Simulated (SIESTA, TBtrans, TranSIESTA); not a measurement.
# 5 layers of Rh in Cu(111), on the host's in-plane sites (relaxed at zero bias, lead layers held): electron transport, part 2 of 4

A study of how the conductance of 5 layers of Rh in Cu(111), on the host's in-plane sites (relaxed at zero bias, lead layers held) changes with the level of theory. The current runs along the third cell vector; the first and last atoms are layers of the leads.

SIESTA 5.4.2, TranSIESTA 5.4.2 and TBtrans 5.4.2; PBE, numerical atomic orbitals (DZP), PseudoDojo norm-conserving files converted to PSML; other levels are named step by step (the session's first sound run).

So far. Step 2 (Relaxing the channel): The path lists 11 of the run's 12 geometries; the energy of the last one is missing from the table. From the first geometry to the last the energy changes by -0.301 eV. Step 3 (One principal layer of the lead): SIESTA lists orbital radii in bohr. The longest on the lead's atoms, 6.29 bohr, is 3.33 Å, so two such orbitals overlap up to 6.66 Å; the nearest atoms of layers two apart are 8.54 Å apart.

In doubt: a PseudoDojo file used here is known to give poor structures and forces, which bears on pressures, cells, forces and phonons.

### 4. The junction at zero bias

This step: PBE, numerical atomic orbitals (DZP), PseudoDojo norm-conserving files converted to PSML; open system by non-equilibrium Green functions (TranSIESTA 5.4.2).

System of this step: 5 layers of Rh in Cu(111), on the host's in-plane sites as built, then relaxed. The cell holds 18 atoms: 13 Cu and 5 Rh. Cell: a = 2.574 Å, b = 2.574 Å, c = 39.561 Å, α = 90.0°, β = 90.0°, γ = 60.0°. Regions: left electrode layer, 3 atoms (3 Cu); scattering region, 12 atoms (7 Cu and 5 Rh); right electrode layer, 3 atoms (3 Cu). The structure's axis is c.

Now the junction itself. A periodic cycle gives a start, then the density is found from Green functions with open boundaries, summed on a complex contour that starts below the deepest valence shell.

DEV.fdf

```
SystemLabel DEV
NumberOfAtoms 18
NumberOfSpecies 2
%block ChemicalSpeciesLabel
  1 29 Cu
  2 45 Rh
%endblock ChemicalSpeciesLabel
LatticeConstant 1.0 Ang
%block LatticeVectors
  2.573869 0.000000 0.000000
  1.286934 2.229036 0.000000
  0.000000 0.000000 39.560821
%endblock LatticeVectors
AtomicCoordinatesFormat Ang
%block AtomicCoordinatesAndAtomicSpecies
  0.000000 0.000000 1.050777 1
  1.286934 0.743012 3.152332 1
  2.573869 1.486024 5.253887 1
  -0.000006 -0.000003 7.434795 1
  1.286918 0.743002 9.636356 1
  2.573877 1.486029 11.841666 1
  0.000414 0.000242 14.099892 2
  1.286830 0.742955 16.412477 2
  2.573860 1.486002 18.730105 2
  0.000017 0.000014 21.048792 2
  1.287081 0.743103 23.358761 2
  2.573846 1.486011 25.615665 1
  0.000024 0.000013 27.821226 1
  1.286940 0.743016 30.022455 1
  2.573867 1.486023 32.180259 1
  0.000000 0.000000 34.306934 1
  1.286934 0.743012 36.408489 1
  2.573869 1.486024 38.510044 1
%endblock AtomicCoordinatesAndAtomicSpecies
XC.Functional GGA
XC.Authors PBE
PAO.BasisSize DZP
PAO.EnergyShift 0.01 Ry
PAO.SplitNorm 0.15
Mesh.Cutoff 300 Ry
ElectronicTemperature 300 K
Spin non-polarized
MaxSCFIterations 200
SCF.MustConverge true
SCF.DM.Tolerance 0.002
SCF.H.Tolerance 0.03 eV
TS.SCF.DM.Tolerance 0.0001
TS.SCF.H.Tolerance 2.205e-04 Ry
SCF.Mixer.Method Pulay
SCF.Mixer.Weight 0.05
SCF.Mixer.History 10
WriteMullikenPop 1
%block kgrid.MonkhorstPack
  10 0 0 0.0
  0 10 0 0.0
  0 0 2 0.0
%endblock kgrid.MonkhorstPack
%block TS.Elecs
  Left
  Right
%endblock TS.Elecs
%block TS.Elec.Left
  HS ELEC.TSHS
  DM-init bulk
  chemical-potential Left
  semi-inf-direction -A3
  electrode-position 1
  bulk true
  Eta 0.0001 eV
  Out-of-core true
  tbt.Out-of-core false
%endblock TS.Elec.Left
%block TS.Elec.Right
  HS ELEC.TSHS
  DM-init bulk
  chemical-potential Right
  semi-inf-direction +A3
  electrode-position end -1
  bulk true
  Eta 0.0001 eV
  Out-of-core true
  tbt.Out-of-core false
%endblock TS.Elec.Right
%block TS.ChemPots
  Left
  Right
%endblock TS.ChemPots
%block TS.ChemPot.Left
  mu V/2
  contour.eq
    begin
      C-Left
      T-Left
    end
%endblock TS.ChemPot.Left
%block TS.Contour.C-Left
  part circle
  from -130.0 eV + V/2 to -10 kT + V/2
  points 40
  method g-legendre
%endblock TS.Contour.C-Left
%block TS.Contour.T-Left
  part tail
  from prev to inf
  points 10
  method g-fermi
%endblock TS.Contour.T-Left
%block TS.ChemPot.Right
  mu -V/2
  contour.eq
    begin
      C-Right
      T-Right
    end
%endblock TS.ChemPot.Right
%block TS.Contour.C-Right
  part circle
  from -130.0 eV - V/2 to -10 kT - V/2
  points 40
  method g-legendre
%endblock TS.Contour.C-Right
%block TS.Contour.T-Right
  part tail
  from prev to inf
  points 10
  method g-fermi
%endblock TS.Contour.T-Right
TS.Elecs.Neglect.Principal true
TS.Contours.Eq.Pole 2.5 eV
%block TS.Contours.nEq
  neq
%endblock TS.Contours.nEq
%block TS.Contour.nEq.neq
  part line
  from -|V|/2 - 5 kT to |V|/2 + 5 kT
  delta 0.02 eV
  method mid-rule
%endblock TS.Contour.nEq.neq
Diag.ParallelOverK true
SaveElectrostaticPotential true
DM.UseSaveDM true
SolutionMethod transiesta
TS.Voltage 0 eV
TS.SCF.dQ.Converge false
TS.Contours.nEq.Eta 0.005 eV
```

Started as:

```bash
OMP_NUM_THREADS=1 mpirun -n 4 siesta DEV.fdf > dzp.scf0.out
```

Log:

```text
[set-up: chosen lines alone; mixer, timer, moment and ruler lines and repeats of a warning are left out throughout]
                           *  WELCOME TO SIESTA  *
reinit: Reading from file DEV.fdf
reinit: System Label: DEV
Semicore shell(s) with  8 electrons included in the valence for Cu
Semicore shell(s) with  8 electrons included in the valence for Rh
# WARNING: This information might be incomplete!
siesta: System type = bulk
initatomlists: Number of atoms, orbitals, and projectors:     18   342   324
redata: Spin configuration                          = none
redata: Mesh Cutoff                                 =   300.0000 Ry
redata: Max. number of SCF Iter                     =      200
Total number of electrons:   332.000000
siesta: k-grid: Number of k-points = 116
Electrode: Left has very few k-points in the semi-infinite direction, at least 20 is recommended.
ts: Voltage                                         =    0.0000 Volts
ts: Electronic temperature                          =  300.000000 K
ts: Solution method                                 =    BTD
ts:           >> Electrodes <<
ts: >> Left
ts:   Semi-infinite direction for electrode         = negative wrt. E3
ts:   Chemical shift                                =    0.000000 eV
ts:   Electronic temperature                        =  300.000000 K
ts:   Bulk H, S in electrode region                 =    T
ts: >> Right
ts:   Semi-infinite direction for electrode         = positive wrt. E3
ts:   Chemical shift                                =    0.000000 eV
ts:   Electronic temperature                        =  300.000000 K
ts:   Bulk H, S in electrode region                 =    T
ts:            >> Residual contour <<
ts:    Number of poles                              =   16
ts:          >> Equilibrium contour <<
 Left principal cell is perfect!
 Right principal cell is perfect!
Attempting to read DM, EDM from TSDE file... Failed...
Attempting to read DM from file... Failed...
transiesta: Initialization run using siesta
InitMesh: MESH = 24 x 24 x 432 = 248832
InitMesh: Mesh cutoff (required, used) =   300.000   320.398 Ry
[...]
iscf     Eharris(eV)        E_KS(eV)     FreeEng(eV)     dDmax    Ef(eV) dHmax(eV)
   scf:    1   -57007.420918   -74370.057115   -74370.166332  2.875312  3.147192**********
   scf:    2  1696553.857115   467705.765911   467705.749352141.947344 46.581945**********
   scf:    3  -240680.441560   -40658.562646   -40658.584234140.850146  7.866296**********
   scf:    4   -93797.639254   -79738.503060   -79738.529148  4.048801  4.332684**********
   scf:    5   -83309.301090   -82739.385255   -82739.413946  0.633942  2.501317277.416373
   scf:    6   -82726.873507   -82858.408152   -82858.441470  0.202861  2.211357141.734448
   scf:    7   -77380.885728   -81043.086958   -81043.168389  0.427021  0.744274933.064629
   scf:    8   -83383.798922   -82456.618080   -82456.657089  0.353033  0.686929453.675857
   scf:    9   -67732.403282   -78822.554917   -78822.571901  1.121634  1.578248**********
   scf:   10   -84114.224356   -82046.038355   -82046.060315  0.367968 -0.037991704.047534
   scf:   11   -79375.491611   -82318.302863   -82318.330711  0.477714 -2.746460552.385159
   scf:   12   -82777.441898   -82563.375354   -82563.399268  0.083195 -2.693158455.261671
   scf:   13   -82935.746877   -83005.362703   -83005.385082  0.303537 -2.232056 44.939805
   scf:   14   -83011.052548   -83008.897942   -83008.919967  0.018046 -2.338773 22.147440
   scf:   15   -83009.891068   -83010.020506   -83010.041286  0.015488 -2.438862  8.111541
   scf:   16   -83008.319403   -83009.744495   -83009.765308  0.021292 -2.334897 17.138909
   scf:   17   -83008.076117   -83009.992259   -83010.012741  0.021613 -2.481692 16.132265
   scf:   18   -83010.619682   -83010.358244   -83010.378699  0.007474 -2.460054  8.865877
   scf:   19   -83010.409453   -83010.547490   -83010.567973  0.040221 -2.462783  4.431148
   scf:   20   -83010.584399   -83010.592422   -83010.612853  0.012641 -2.508126  0.683654
   scf:   21   -83010.594088   -83010.594127   -83010.614562  0.002752 -2.523541  0.197134
   scf:   22   -83010.593647   -83010.594677   -83010.615204  0.004758 -2.530873  0.831879
   scf:   23   -83010.598413   -83010.596764   -83010.617381  0.004773 -2.540449  0.500380
   scf:   24   -83010.597300   -83010.597039   -83010.617684  0.001906 -2.546923  0.466599
[... further lines left out ...]
ts-q:     0.023    56.763    -0.041    56.763    -0.041 -0.218E+03
ts-scf:   19   153051.925031   153053.781955   153053.781955  0.011295 -2.605485  5.318649
ts-q:     0.023    56.763    -0.041    56.763    -0.041 -0.218E+03
ts-scf:   20   153053.809326   153053.818685   153053.818685  0.000709 -2.605485  0.010519
ts-q:     0.023    56.763    -0.041    56.763    -0.041 -0.218E+03
ts-scf:   21   153053.818694   153053.818664   153053.818664  0.000000 -2.605485  0.010275
ts-q:     0.023    56.763    -0.041    56.763    -0.041 -0.218E+03
ts-scf:   22   153053.818670   153053.818643   153053.818643  0.000000 -2.605485  0.009761
ts-q:     0.023    56.763    -0.041    56.763    -0.041 -0.218E+03
ts-scf:   23   153053.818649   153053.818623   153053.818623  0.000000 -2.605485  0.009273
ts-q:     0.023    56.763    -0.041    56.763    -0.041 -0.218E+03
ts-scf:   24   153053.818628   153053.818604   153053.818604  0.000000 -2.605485  0.008811
ts-q:     0.023    56.763    -0.041    56.763    -0.041 -0.218E+03
ts-scf:   25   153053.818609   153053.818586   153053.818586  0.000000 -2.605485  0.008370
ts-q:     0.023    56.763    -0.041    56.763    -0.041 -0.218E+03
ts-scf:   26   153053.818591   153053.818569   153053.818569  0.000000 -2.605485  0.007951
ts-q:     0.023    56.763    -0.041    56.763    -0.041 -0.218E+03
ts-scf:   27   153053.818573   153053.818552   153053.818552  0.000000 -2.605485  0.007554
ts-q:     0.023    56.763    -0.041    56.763    -0.041 -0.218E+03
ts-scf:   28   153053.818557   153053.818537   153053.818537  0.000000 -2.605485  0.007177
ts-q:     0.023    56.763    -0.041    56.763    -0.041 -0.218E+03
ts-scf:   29   153053.818577   153053.818370   153053.818370  0.000001 -2.605485  0.004435
ts-q:     0.023    56.763    -0.041    56.763    -0.041 -0.218E+03
ts-scf:   30   153053.818412   153053.818242   153053.818242  0.000001 -2.605485  0.000001
SCF Convergence by DM+H criterion
max |DM_out - DM_in|         :     0.0000008667
max |H_out - H_in|      (eV) :     0.0000008495
     Q(TS) - Q(dev)          :  -218.2946080104
SCF cycle converged after 30 iterations
[...]
siesta: E_KS(eV) =           161793.3811
[...]
transiesta: Charge distribution, target =    332.00000
Total charge                  [Q]  :    113.70539
Device                        [D]  :      0.02340
Left                          [E1] :    56.76342
Left                 / device [C1] :    -0.04061
Right                         [E2] :    56.76342
Right                / device [C2] :    -0.04082
Other                         [O]  :      0.23658
Excess charge                [dQ]  : -2.18295E+02
[...]
siesta: Final energy (eV):
siesta:  Band Struct. = -132770.125581
siesta:       Kinetic =   14187.797242
siesta:       Hartree =-1598826.530896
siesta:         Edftu =       0.000000
siesta:       Eso     =       0.000000
siesta:    Ext. field =       0.000000
siesta:         Exch. =   -5197.231705
siesta:         Corr. =    -246.289061
siesta:     Bulk bias =       0.000000
siesta:   Exch.-corr. =   -5443.520767
siesta:  Ion-electron = 1790167.164811
siesta:       Ion-ion =  -38291.529314
siesta:       Ekinion =       0.000000
siesta: D3 dispersion =       0.000000
siesta:         Total =  161793.381076
ts:         E-dN  =       0.000000
ts:     Band Stru =     112.371538
ts:       Kinetic =       0.257426
ts:      Ion-elec = 1795615.141792
ts:         Total =  153053.818242
siesta:         Fermi =      -2.605485
siesta: Atomic forces (eV/Ang):
siesta:      1    0.004198    0.002405  -50.696374
siesta:      2    0.016466    0.009773 -117.829285
siesta:      3   -0.021210   -0.012474 -194.527432
siesta:      4    0.000106    0.000028************
siesta:      5    0.001565    0.000972************
siesta:      6    0.014148    0.008227************
siesta:      7   -0.016732   -0.009674-6164.960664
siesta:      8    0.014627    0.007964-3886.461109
siesta:      9   -0.002037   -0.000365-1628.239414
siesta:     10    0.003398    0.001564  627.157508
siesta:     11   -0.006246   -0.003737 2913.545716
siesta:     12    0.009068    0.005421 6580.193378
siesta:     13   -0.003464   -0.00186010660.515187
siesta:     14    0.000708    0.00030114743.883676
siesta:     15    0.000189    0.00010818802.176659
siesta:     16    0.024144    0.013817  172.581964
siesta:     17   -0.018266   -0.010365  125.849118
siesta:     18   -0.005155   -0.003041   63.898021
siesta: ----------------------------------------
siesta:    Tot    0.015506    0.009064    0.068293
[...]
WARNING: BASIS_ENTHALPY and BASIS_HARRIS_ENTHALPY files are deprecated. They will be removed in future releases.
[...]
Mulliken Atomic Populations:
Atom #   charge [q] valence [e]  Species
     1     0.000000   19.000000  Cu
     2    -0.006161   19.006161  Cu
     3     0.144756   18.855244  Cu
     4    19.008340   -0.008340  Cu
     5    19.000433   -0.000433  Cu
     6    19.000044   -0.000044  Cu
     7    17.000002   -0.000002  Rh
     8    17.000000   -0.000000  Rh
     9    17.000000   -0.000000  Rh
    10    17.000000   -0.000000  Rh
    11    17.000000   -0.000000  Rh
    12    19.000006   -0.000006  Cu
    13    19.000052   -0.000052  Cu
    14    19.000403   -0.000403  Cu
    15    19.008033   -0.008033  Cu
    16     0.145214   18.854786  Cu
    17    -0.006515   19.006515  Cu
    18     0.000001   18.999999  Cu
--------------------
 Total   218.294608
[...]
Job completed
Job completed
```

Wall time 6.2 min (4 MPI ranks of Arm Neoverse V1, shared host); peak memory 0.96 GiB.

The run finished; it serves as a test, and its numbers are not taken as the result.

The cycle met its tolerances with 218 electrons missing, so this case is not a sound solution and its transmission is not used. The charge balance is the check that shows it.

### 5. The junction at zero bias, case periodic cell

This step: PBE, numerical atomic orbitals (DZP), PseudoDojo norm-conserving files converted to PSML; periodic run of the junction (SIESTA 5.4.2).

Changed here: periodic cell. A periodic run needs no contour and no self-energies in its cycle; at zero bias it agrees with the open one where the leads screen well.

DEV.fdf: that of step 4 with these lines changed.

```diff
@@ -44,6 +44,4 @@
 SCF.MustConverge true
-SCF.DM.Tolerance 0.002
-SCF.H.Tolerance 0.03 eV
-TS.SCF.DM.Tolerance 0.0001
-TS.SCF.H.Tolerance 2.205e-04 Ry
+SCF.DM.Tolerance 0.0001
+SCF.H.Tolerance 0.001 eV
 SCF.Mixer.Method Pulay
@@ -141,5 +139,3 @@
 DM.UseSaveDM true
-SolutionMethod transiesta
-TS.Voltage 0 eV
-TS.SCF.dQ.Converge false
-TS.Contours.nEq.Eta 0.005 eV
+SolutionMethod diagon
+TS.HS.Save true
```

Started as:

```bash
OMP_NUM_THREADS=1 mpirun -n 4 siesta DEV.fdf > periodic.scf0.out
```

Log:

```text
[...]
initatomlists: Number of atoms, orbitals, and projectors:     18   342   324
siesta: k-grid: Number of k-points = 116
Attempting to read DM from file... Failed...
InitMesh: MESH = 24 x 24 x 432 = 248832
[...]
iscf     Eharris(eV)        E_KS(eV)     FreeEng(eV)     dDmax    Ef(eV) dHmax(eV)
[...]
scf:   35   -83010.598395   -83010.598392   -83010.619305  0.000097 -1.713789  0.001892
   scf:   36   -83010.598393   -83010.598393   -83010.619305  0.000055 -1.713894  0.001264
   scf:   37   -83010.598394   -83010.598394   -83010.619305  0.000040 -1.713837  0.001139
   scf:   38   -83010.598394   -83010.598394   -83010.619305  0.000025 -1.713863  0.000656
[...]
SCF Convergence by DM+H criterion
max |DM_out - DM_in|         :     0.0000253693
max |H_out - H_in|      (eV) :     0.0006559651
SCF cycle converged after 38 iterations
siesta:         Total =  -83010.598394
siesta:         Fermi =      -1.713863
Job completed
```

Elapsed: 3.8 min, on 4 MPI ranks; peak memory 0.95 GiB.

Counted from each run's Fermi level, the end layer's on-site energies lie 0.045 eV from those of the bulk electrode, a small step on average.

(Continued in part 3 of 4.)

[Logs are printed without paths, hosts, clocks, repeated set-up lines and the standing remarks that a program may print on its own settings, such as how far it seeks lower states.]

[Hosts, paths, dates, database ids (printed as entryN), source tags and the programs' standing remarks are cut or masked in the printed files.]

[The hand estimate by Mott's formula is printed only where it lies within 25 % of the full integral.]
